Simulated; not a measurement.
# CdH2Se2 (built on the sites of a database entry of CdH2O2): phonons up a ladder of methods, part 2 of 3

Aim: how much do the phonons of CdH2Se2 (built on the sites of a database entry of CdH2O2) hang on the functional and the potentials, and what does each cost?

DFT PBEsol, scalar-relativistic, plane waves, PAW (the session's first sound run).

So far, highest optical mode at the zone centre (no LO-TO term) (cm⁻¹): step 5 (phonons at this level, cutoff 420 eV, task phonons by …) 2241.

The structure was built from a prototype and need not be the compound's stable phase.

### Step 6. Relaxation at the next level, cutoff 420 eV, level LDA, PAW

LDA is the simplest rung. It overbinds, so a smaller cell is to be expected. The cell is relaxed at this level first, starting from the base cell; the level goes from PBEsol, PAW to LDA, PAW.

This step: DFT LDA, scalar-relativistic, plane waves, PAW.

Input file input.yaml:

```yaml
crystal:
  lattice:
    - [4.3232027255, 3.0369e-06, 0.0]
    - [-2.1616039927, 3.7440018675, 0.0]
    - [0.0, 0.0, 5.8999755183]
  atoms:
    - { symbol: Cd, position: [0.0, 0.0, 0.0] }
    - { symbol: H, position: [0.6666666667, 0.3333333333, 0.5300719403] }
    - { symbol: H, position: [0.3333333333, 0.6666666667, 0.4699280597] }
    - { symbol: Se, position: [0.6666666667, 0.3333333333, 0.7823062573] }
    - { symbol: Se, position: [0.3333333333, 0.6666666667, 0.2176937427] }
kpoints:
  mp_grid: { grid: [6, 6, 4] }
hamiltonian:
  xc: lda
scf:
  occupations: { method: fixed }
output:
  forces: true
  stress: true
  eigenvalues: true
relax:
  adjacent_minimum: "off"
  f_tol: 0.001
  max_steps: 60
  cell: { stress_tol: 0.01 }
```

Launch:

```
$ dft run input.yaml --threads 8 --pin off --max-ram 14336MiB --backend cpu --events-out ev --progress --plain --runs-dir out
```

Numbers of over 12 decimals in the logs are rounded to 6 here.

Log:

```text
[...]
Crystal: 5 atoms, lattice volume = 95.498 Å³
Basis set: ecut = 420 eV, 1873 PW (Γ)
Bands: 33, of which v1, the nominal top of the filled ones, is band 27 counted from 1 (26 counted from 0)
Symmetry: 12 space group operations
[...]
k-points: 24 of 144
[...]
- [4.262072, 2.9939106056085916e-6, -4.3168764406472684e-18]
    - [-2.131038, 3.691061, -1.1793964969540402e-17]
    - [-5.891326445192188e-18, -2.198685317546107e-17, 5.665015]
  atoms:
    - { symbol: Cd, position: [0, 0, 0] }
    - { symbol: H, position: [0.666667, 0.333333, 0.511171] }
    - { symbol: H, position: [0.333333, 0.666667, 0.488829] }
    - { symbol: Se, position: [0.666667, 0.333333, 0.774099] }
    - { symbol: Se, position: [0.333333, 0.666667, 0.225901] }
[key lines of the parts left out:]
SCF converged after 5 iterations
Free energy (F): -18916.246779 eV
Fermi energy:    6.871333 eV
P = ⅓ Tr σ = -0.0010 GPa (-0.010 kbar)
```

Wall time 5.9 s (8 threads of Arm Neoverse V2, shared host); peak memory 0.48 GiB.

Relaxation path:

```tsv
step	energy less that of the first step (eV)	largest force component (eV/Å)	pressure (GPa)	volume (Å³)
1	0.0000	0.1297	-1.63	95.50
2	-0.0158	0.2430	1.46	88.34
3	-0.0161	0.2554	-0.05	87.89
4	-0.0302	0.0087	-0.17	90.08
5	-0.0314	0.0078	0.06	89.34
6	-0.0316	0.0090	-0.02	89.22
7	-0.0316	0.0005	0.00	89.18
8*	-0.0295	0.0016	-0.01	89.18
9	-0.0296	0.0003	0.00	89.12
10*	-0.0295	0.0004	0.00	89.12
```

Relaxation steps marked * repeat the geometry before them on a plane-wave basis chosen anew for their cell, so energy and pressure can jump there.

Forces are held to the 12 operations that the run works with; a distortion that breaks them can't arise in this run.

```tsv
conventional cell, symmetrised	before	after	change
a (Å)	4.323	4.262	-1.4 %
b (Å)	4.323	4.262	-1.4 %
c (Å)	5.900	5.665	-4.0 %
volume (Å³/atom)	19.10	17.82	-6.7 %
```

The atoms that moved most (Å, as changes of fractional coordinates times the final cell):

```tsv
atom	dx	dy	dz	length
H2	0.000	0.000	-0.107	0.107
H3	0.000	0.000	0.107	0.107
Se5	0.000	0.000	0.046	0.046
Se4	0.000	0.000	-0.046	0.046
```

Final coordinates:

```cif
data_structure
_symmetry_space_group_name_H-M 'P 1'
_symmetry_Int_Tables_number 1
_cell_length_a 4.2621
_cell_length_b 4.2621
_cell_length_c 5.6650
_cell_angle_alpha 90.000
_cell_angle_beta 90.000
_cell_angle_gamma 120.000
_cell_volume 89.12
loop_
_atom_site_label
_atom_site_type_symbol
_atom_site_fract_x
_atom_site_fract_y
_atom_site_fract_z
_atom_site_occupancy
Cd1 Cd 0.00000 0.00000 0.00000 1
H2 H 0.66667 0.33333 0.51117 1
H3 H 0.33333 0.66667 0.48883 1
Se4 Se 0.66667 0.33333 0.77410 1
Se5 Se 0.33333 0.66667 0.22590 1
```

This step gave:

- pressure: -9.95e-4 GPa
- gap on the k-mesh: 0.8389 eV
- volume per atom: 17.82 Å³
- direct gap on mesh: 1.672 eV

The volume is 17.82 Å³/atom, -6.7 % against the base level.

### Step 7. Phonons at this level, cutoff 420 eV, task phonons by linear response (run 2)

Phonons at this level's own cell.

Input file input.yaml:

```yaml
crystal:
  lattice:
    - [4.262071724, 2.9939e-06, 0.0]
    - [-2.1310384548, 3.6910608888, 0.0]
    - [0.0, 0.0, 5.6650146444]
  atoms:
    - { symbol: Cd, position: [0.0, 0.0, 0.0] }
    - { symbol: H, position: [0.6666666667, 0.3333333333, 0.5111705796] }
    - { symbol: H, position: [0.3333333333, 0.6666666667, 0.4888294204] }
    - { symbol: Se, position: [0.6666666667, 0.3333333333, 0.7740988398] }
    - { symbol: Se, position: [0.3333333333, 0.6666666667, 0.2259011602] }
kpoints:
  mp_grid: { grid: [6, 6, 4] }
hamiltonian:
  xc: lda
scf:
  occupations: { method: fixed }
output:
  eigenvalues: true
phonons:
  method: dfpt
  dielectric: true
  rigid_motions: translations
```

Log:

```text
[...]
Crystal: 5 atoms, lattice volume = 89.120 Å³
Basis set: ecut = 420 eV, 1741 PW (Γ), exchange–correlation on 60×60×80 points (8 copies of the dense FFT grid, shifted against one another)
Bands: 33, of which v1, the nominal top of the filled ones, is band 27 counted from 1 (26 counted from 0)
Symmetry: 12 space group operations
k-points: 47 of 144 (irreducible under 2 space group operations, time reversal used)
[...]
ω (cm⁻¹)  modes    IR ((D/Å)²/amu)
[...]
optical modes at Γ + LO–TO along q̂ = [0.0000, 1.0000, 0.0000]:
      ω (cm⁻¹)  modes    IR ((D/Å)²/amu)
[...]
optical modes at Γ + LO–TO along q̂ = [0.0000, 0.0000, 1.0000]:
      ω (cm⁻¹)  modes    IR ((D/Å)²/amu)
[...]
174.80      2             3.8970
        437.32      2             0.0000
       2213.74      1             2.6991
       2216.05      1             0.0000
[key lines of the parts left out:]
SCF converged after 10 iterations
Free energy (F): -18916.246780 eV
Fermi energy:    6.871334 eV
```

Elapsed: 42 s, on 8 threads; peak memory 1.6 GiB.

Without the LO-TO term. Patterns of degenerate modes are one choice out of their space. Modes at Γ, with each element's share of the kinetic energy (negative means imaginary):

```tsv
mode	frequency (cm⁻¹)	symmetry	Cd %	H %	Se %
1	-84.9	Eu	22	68	9
2	-84.9	Eu	22	68	9
3	0.0	acoustic	41	1	58
4	0.0	acoustic	41	1	58
5	0.0	acoustic	41	1	58
6	98.2	Eg	0	1	99
7	98.2	Eg	0	1	99
8	115.6	A2u	59	0	41
9	151.9	A1g	0	1	99
10	174.8	Eu	36	31	33
11	174.8	Eu	36	31	33
12	437.3	Eg	0	99	1
13	437.3	Eg	0	99	1
14	2211.2	A2u	0	99	1
15	2216.1	A1g	0	99	1
```

The highest optical mode at the zone centre (no LO-TO term) is 2216.1 cm⁻¹, -25.2 cm⁻¹ against the base run, at a volume -6.7 % from the base. Acoustic zeros apart, the lowest mode solved is imaginary, 84.9i cm⁻¹, so the energy falls along it.

The log warns of the k mesh: “the force constants stand on the 6×6×4 k-mesh, whose period is 9.82 times the interband length at k = (0.0000, 0.0000, 0.0000), direct gap 1.672 eV, under 14: take them and everything formed from them as unconverged”.

### Step 8. Relaxation at the next level, cutoff 420 eV, level PBE, PAW

PBE is the common GGA; it tends to give cells a little large. The cell is relaxed at this level first, starting from the base cell; the level goes from PBEsol, PAW to PBE, PAW.

This step: DFT PBE, scalar-relativistic, plane waves, PAW.

Input file input.yaml:

```yaml
crystal:
  lattice:
    - [4.3232027255, 3.0369e-06, 0.0]
    - [-2.1616039927, 3.7440018675, 0.0]
    - [0.0, 0.0, 5.8999755183]
  atoms:
    - { symbol: Cd, position: [0.0, 0.0, 0.0] }
    - { symbol: H, position: [0.6666666667, 0.3333333333, 0.5300719403] }
    - { symbol: H, position: [0.3333333333, 0.6666666667, 0.4699280597] }
    - { symbol: Se, position: [0.6666666667, 0.3333333333, 0.7823062573] }
    - { symbol: Se, position: [0.3333333333, 0.6666666667, 0.2176937427] }
kpoints:
  mp_grid: { grid: [6, 6, 4] }
hamiltonian:
  xc: pbe
scf:
  occupations: { method: fixed }
output:
  forces: true
  stress: true
  eigenvalues: true
relax:
  adjacent_minimum: "off"
  f_tol: 0.001
  max_steps: 60
  cell: { stress_tol: 0.01 }
```

Log:

```text
[...]
Crystal: 5 atoms, lattice volume = 95.498 Å³
Basis set: ecut = 420 eV, 1873 PW (Γ), exchange–correlation on 60×60×80 points (8 copies of the dense FFT grid, shifted against one another)
Bands: 33, of which v1, the nominal top of the filled ones, is band 27 counted from 1 (26 counted from 0)
Symmetry: 12 space group operations
[...]
k-points: 24 of 144
[...]
cell:  # Å, volume = 111.3017 Å³
    - [4.422628, 3.1066939009262057e-6, 1.0933482972554776e-17]
    - [-2.211317, 3.830106, 2.987093027708803e-17]
    - [1.4921139916761744e-17, 5.568676521534228e-17, 6.570678]
  atoms:
    - { symbol: Cd, position: [0, 0, 0] }
    - { symbol: H, position: [0.666667, 0.333333, 0.576916] }
    - { symbol: H, position: [0.333333, 0.666667, 0.423084] }
    - { symbol: Se, position: [0.666667, 0.333333, 0.802881] }
    - { symbol: Se, position: [0.333333, 0.666667, 0.197119] }
[key lines of the parts left out:]
SCF converged after 8 iterations
Free energy (F): -19225.139141 eV
Fermi energy:    4.437681 eV
P = ⅓ Tr σ = -0.0000 GPa (-0.000 kbar)
```

Wall time 11 s (8 threads); peak memory 0.54 GiB; 74 s of CPU time.

The steps of the relaxation:

```tsv
step	energy less that of the first step (eV)	largest force component (eV/Å)	pressure (GPa)	volume (Å³)
1	0.0000	0.2586	2.42	95.50
2	-0.0307	0.3835	-1.11	106.74
3	-0.0241	0.2696	0.12	110.32
4	-0.0619	0.0165	-0.15	106.59
5	-0.0649	0.0287	0.11	106.92
6	-0.0666	0.0200	0.18	108.03
7	-0.0651	0.1854	-0.18	108.72
8	-0.0668	0.0042	0.04	108.46
9	-0.0668	0.0036	0.01	108.95
10	-0.0667	0.0003	0.00	109.40
11*	-0.0740	0.0079	0.04	109.40
12	-0.0742	0.0067	0.02	110.54
13	-0.0740	0.0025	0.01	111.23
14	-0.0740	0.0020	0.00	111.30
15	-0.0740	0.0003	0.00	111.30
16*	-0.0747	0.0008	0.00	111.30
```

Relaxation steps marked * repeat the geometry before them on a plane-wave basis chosen anew for their cell, so energy and pressure can jump there. Relaxation steps 3, 7 were tried and not accepted.

The run keeps the 12 symmetry operations that it works with, so distortions that break them were not tested.

```tsv
conventional cell, symmetrised	before	after	change
a (Å)	4.323	4.423	+2.3 %
b (Å)	4.323	4.423	+2.3 %
c (Å)	5.900	6.571	+11.4 %
volume (Å³/atom)	19.10	22.26	+16.5 %
```

The atoms that moved most (Å, as changes of fractional coordinates times the final cell):

```tsv
atom	dx	dy	dz	length
H3	0.000	0.000	-0.308	0.308
H2	0.000	0.000	0.308	0.308
Se4	0.000	0.000	0.135	0.135
Se5	0.000	0.000	-0.135	0.135
```

The volume is 22.26 Å³/atom, +16.5 % against the base level.

The cell grew by 16.5 % in volume. From the first step to the last the energy fell by 0.075 eV, across changes of basis, and the largest move was 0.31 Å (H3 and 1 other atom alike).

### Step 9. Phonons at this level, cutoff 420 eV, task phonons by linear response (run 3)

Phonons at this level's own cell.

Input file input.yaml:

```yaml
crystal:
  lattice:
    - [4.4226277851, 3.1067e-06, 0.0]
    - [-2.211316583, 3.83010646, 0.0]
    - [0.0, 0.0, 6.5706781323]
  atoms:
    - { symbol: Cd, position: [0.0, 0.0, 0.0] }
    - { symbol: H, position: [0.6666666667, 0.3333333333, 0.5769160277] }
    - { symbol: H, position: [0.3333333333, 0.6666666667, 0.4230839723] }
    - { symbol: Se, position: [0.6666666667, 0.3333333333, 0.8028806851] }
    - { symbol: Se, position: [0.3333333333, 0.6666666667, 0.1971193149] }
kpoints:
  mp_grid: { grid: [6, 6, 4] }
hamiltonian:
  xc: pbe
scf:
  occupations: { method: fixed }
output:
  eigenvalues: true
phonons:
  method: dfpt
  dielectric: true
  rigid_motions: translations
```

Log:

```text
[...]
Crystal: 5 atoms, lattice volume = 111.302 Å³
Basis set: ecut = 420 eV, 2199 PW (Γ), exchange–correlation on 60×60×90 points (8 copies of the dense FFT grid, shifted against one another)
Bands: 33, of which v1, the nominal top of the filled ones, is band 27 counted from 1 (26 counted from 0)
Symmetry: 12 space group operations
k-points: 47 of 144 (irreducible under 2 space group operations, time reversal used)
[...]
ω (cm⁻¹)  modes    IR ((D/Å)²/amu)
[...]
optical modes at Γ + LO–TO along q̂ = [0.0000, 1.0000, 0.0000]:
      ω (cm⁻¹)  modes    IR ((D/Å)²/amu)
[...]
optical modes at Γ + LO–TO along q̂ = [0.0000, 0.0000, 1.0000]:
      ω (cm⁻¹)  modes    IR ((D/Å)²/amu)
[...]
274.89      2             0.8540
        402.56      2             0.0000
       2276.22      1             0.0000
       2280.35      1             0.1943
[key lines of the parts left out:]
SCF converged after 10 iterations
Free energy (F): -19225.139141 eV
Fermi energy:    4.437681 eV
```

The job ended after 70 s (8 threads; peak memory 2.8 GiB).

The highest optical mode at the zone centre (no LO-TO term) is 2280.1 cm⁻¹, +38.8 cm⁻¹ against the base run, at a volume +16.5 % from the base. Acoustic zeros apart, the lowest mode solved is real, 66.9 cm⁻¹.

The log warns of the k mesh: “the force constants stand on the 6×6×4 k-mesh, whose period is 10.18 times the interband length at k = (0.0000, 0.0000, 0.0000), direct gap 1.464 eV, under 14: take them and everything formed from them as unconverged”.

### Step 10. Relaxation at the next level, cutoff 1387.78 eV, level LDA, NC

LDA is the simplest rung. It overbinds, so a smaller cell is to be expected. Norm-conserving potentials are used, which need a higher cutoff. The cell is relaxed at this level first, starting from the base cell; the level goes from PBEsol, PAW to LDA, NC, with a cutoff of 1388 eV. More than one thing changes, so a shift can't be laid on one alone.

This step: DFT LDA, scalar-relativistic, plane waves, norm-conserving pseudopotentials.

Input file input.yaml:

```yaml
crystal:
  lattice:
    - [4.3232027255, 3.0369e-06, 0.0]
    - [-2.1616039927, 3.7440018675, 0.0]
    - [0.0, 0.0, 5.8999755183]
  atoms:
    - { symbol: Cd, position: [0.0, 0.0, 0.0] }
    - { symbol: H, position: [0.6666666667, 0.3333333333, 0.5300719403] }
    - { symbol: H, position: [0.3333333333, 0.6666666667, 0.4699280597] }
    - { symbol: Se, position: [0.6666666667, 0.3333333333, 0.7823062573] }
    - { symbol: Se, position: [0.3333333333, 0.6666666667, 0.2176937427] }
kpoints:
  mp_grid: { grid: [6, 6, 4] }
hamiltonian:
  xc: lda
  pseudopotentials: { kind: nc }
scf:
  occupations: { method: fixed }
output:
  forces: true
  stress: true
  eigenvalues: true
relax:
  adjacent_minimum: "off"
  f_tol: 0.001
  max_steps: 60
  cell: { stress_tol: 0.01 }
```

Log:

```text
[...]
Crystal: 5 atoms, lattice volume = 95.498 Å³
Basis set: ecut = 1387.780699 eV, 11153 PW (Γ)
Bands: 33, of which v1, the nominal top of the filled ones, is band 27 counted from 1 (26 counted from 0)
Symmetry: 12 space group operations
[...]
k-points: 24 of 144
[...]
cell:  # Å, volume = 89.0832 Å³
    - [4.262951, 2.9945284644086407e-6, -4.36360695741393e-18]
    - [-2.131478, 3.691823, -1.192163553999383e-17]
    - [-5.955100503359028e-18, -2.2224862538269636e-17, 5.660368]
  atoms:
    - { symbol: Cd, position: [0, 0, 0] }
    - { symbol: H, position: [0.666667, 0.333333, 0.510509] }
    - { symbol: H, position: [0.333333, 0.666667, 0.489491] }
    - { symbol: Se, position: [0.666667, 0.333333, 0.773814] }
    - { symbol: Se, position: [0.333333, 0.666667, 0.226186] }
[key lines of the parts left out:]
SCF converged after 8 iterations
Free energy (F): -11396.632177 eV
Fermi energy:    7.221725 eV
P = ⅓ Tr σ = -0.0011 GPa (-0.011 kbar)
```

Run time: 22 s. Hardware: 8 threads; peak memory 1.1 GiB.

Relaxation path:

```tsv
step	energy less that of the first step (eV)	largest force component (eV/Å)	pressure (GPa)	volume (Å³)
1	0.0000	0.1394	-1.58	95.50
2	-0.0161	0.2084	1.40	88.30
3	-0.0163	0.2474	-0.11	88.12
4	-0.0292	0.0085	-0.16	90.04
5	-0.0301	0.0066	0.05	89.31
6	-0.0303	0.0083	-0.02	89.16
7	-0.0303	0.0004	0.00	89.16
8*	-0.0296	0.0003	-0.02	89.16
9	-0.0296	0.0002	0.00	89.08
10*	-0.0296	0.0001	0.00	89.08
```

Relaxation steps marked * repeat the geometry before them on a plane-wave basis chosen anew for their cell, so energy and pressure can jump there.

The run keeps the 12 symmetry operations that it works with, so distortions that break them were not tested.

```tsv
conventional cell, symmetrised	before	after	change
a (Å)	4.323	4.263	-1.4 %
b (Å)	4.323	4.263	-1.4 %
c (Å)	5.900	5.660	-4.1 %
volume (Å³/atom)	19.10	17.82	-6.7 %
```

The atoms that moved most (Å, as changes of fractional coordinates times the final cell):

```tsv
atom	dx	dy	dz	length
H2	0.000	0.000	-0.111	0.111
H3	0.000	0.000	0.111	0.111
Se5	0.000	0.000	0.048	0.048
Se4	0.000	0.000	-0.048	0.048
```

Final coordinates:

```cif
data_structure
_symmetry_space_group_name_H-M 'P 1'
_symmetry_Int_Tables_number 1
_cell_length_a 4.2630
_cell_length_b 4.2630
_cell_length_c 5.6604
_cell_angle_alpha 90.000
_cell_angle_beta 90.000
_cell_angle_gamma 120.000
_cell_volume 89.08
loop_
_atom_site_label
_atom_site_type_symbol
_atom_site_fract_x
_atom_site_fract_y
_atom_site_fract_z
_atom_site_occupancy
Cd1 Cd 0.00000 0.00000 0.00000 1
H2 H 0.66667 0.33333 0.51051 1
H3 H 0.33333 0.66667 0.48949 1
Se4 Se 0.66667 0.33333 0.77381 1
Se5 Se 0.33333 0.66667 0.22619 1
```

The volume is 17.82 Å³/atom, -6.7 % against the base level.

The cell shrank by 6.7 % in volume. From the first step to the last the energy fell by 0.030 eV, across changes of basis, and the largest move was 0.11 Å (H2 and 1 other atom alike).

### Step 11. Phonons at this level, cutoff 1387.78 eV, task phonons by linear response

Phonons at this level's own cell.

Input file input.yaml:

```yaml
crystal:
  lattice:
    - [4.2629512956, 2.9945e-06, 0.0]
    - [-2.1314782411, 3.6918226198, 0.0]
    - [0.0, 0.0, 5.6603677006]
  atoms:
    - { symbol: Cd, position: [0.0, 0.0, 0.0] }
    - { symbol: H, position: [0.6666666667, 0.3333333333, 0.5105087742] }
    - { symbol: H, position: [0.3333333333, 0.6666666667, 0.4894912258] }
    - { symbol: Se, position: [0.6666666667, 0.3333333333, 0.7738140032] }
    - { symbol: Se, position: [0.3333333333, 0.6666666667, 0.2261859968] }
kpoints:
  mp_grid: { grid: [6, 6, 4] }
hamiltonian:
  xc: lda
  pseudopotentials: { kind: nc }
scf:
  occupations: { method: fixed }
output:
  eigenvalues: true
phonons:
  method: dfpt
  dielectric: true
  rigid_motions: translations
```

Log:

```text
[...]
Crystal: 5 atoms, lattice volume = 89.083 Å³
Basis set: ecut = 1387.780699 eV, 10457 PW (Γ), exchange–correlation on 108×108×144 points (8 copies of the dense FFT grid, shifted against one another)
Bands: 33, of which v1, the nominal top of the filled ones, is band 27 counted from 1 (26 counted from 0)
Symmetry: 12 space group operations
k-points: 47 of 144 (irreducible under 2 space group operations, time reversal used)
[...]
ω (cm⁻¹)  modes    IR ((D/Å)²/amu)
[...]
optical modes at Γ + LO–TO along q̂ = [0.0000, 1.0000, 0.0000]:
      ω (cm⁻¹)  modes    IR ((D/Å)²/amu)
[...]
optical modes at Γ + LO–TO along q̂ = [0.0000, 0.0000, 1.0000]:
      ω (cm⁻¹)  modes    IR ((D/Å)²/amu)
[...]
173.56      2             4.0685
        437.49      2             0.0000
       2212.40      1             2.7448
       2214.51      1             0.0000
[key lines of the parts left out:]
SCF converged after 11 iterations
Free energy (F): -11396.632177 eV
Fermi energy:    7.221725 eV
```

Run time: 2.3 min. Hardware: 8 threads; peak memory 3.3 GiB; 18 min of CPU time.

Without the LO-TO term. Patterns of degenerate modes are one choice out of their space. Modes at Γ, with each element's share of the kinetic energy (negative means imaginary):

```tsv
mode	frequency (cm⁻¹)	symmetry	Cd %	H %	Se %
1	-85.8	Eu	22	69	9
2	-85.8	Eu	22	69	9
3	0.0	acoustic	41	1	58
4	0.0	acoustic	41	1	58
5	0.0	acoustic	41	1	58
6	98.1	Eg	0	1	99
7	98.1	Eg	0	1	99
8	115.5	A2u	59	0	41
9	151.7	A1g	0	1	99
10	173.6	Eu	37	30	33
11	173.6	Eu	37	30	33
12	437.5	Eg	0	99	1
13	437.5	Eg	0	99	1
14	2209.9	A2u	0	99	1
15	2214.5	A1g	0	99	1
```

The highest optical mode at the zone centre (no LO-TO term) is 2214.5 cm⁻¹, -26.8 cm⁻¹ against the base run, at a volume -6.7 % from the base. Acoustic zeros apart, the lowest mode solved is imaginary, 85.8i cm⁻¹, so the energy falls along it.

The log warns of the k mesh: “the force constants stand on the 6×6×4 k-mesh, whose period is 9.83 times the interband length at k = (0.0000, 0.0000, 0.0000), direct gap 1.664 eV, under 14: take them and everything formed from them as unconverged”.

(Continued in part 3 of 3.)

[Logs are printed without paths, hosts, clocks, repeated set-up lines and the standing remarks that a program may print on its own settings, such as how far it seeks lower states.]

[Hosts, paths, dates, database ids (printed as entryN), source tags and the programs' standing remarks are cut or masked in the printed files.]
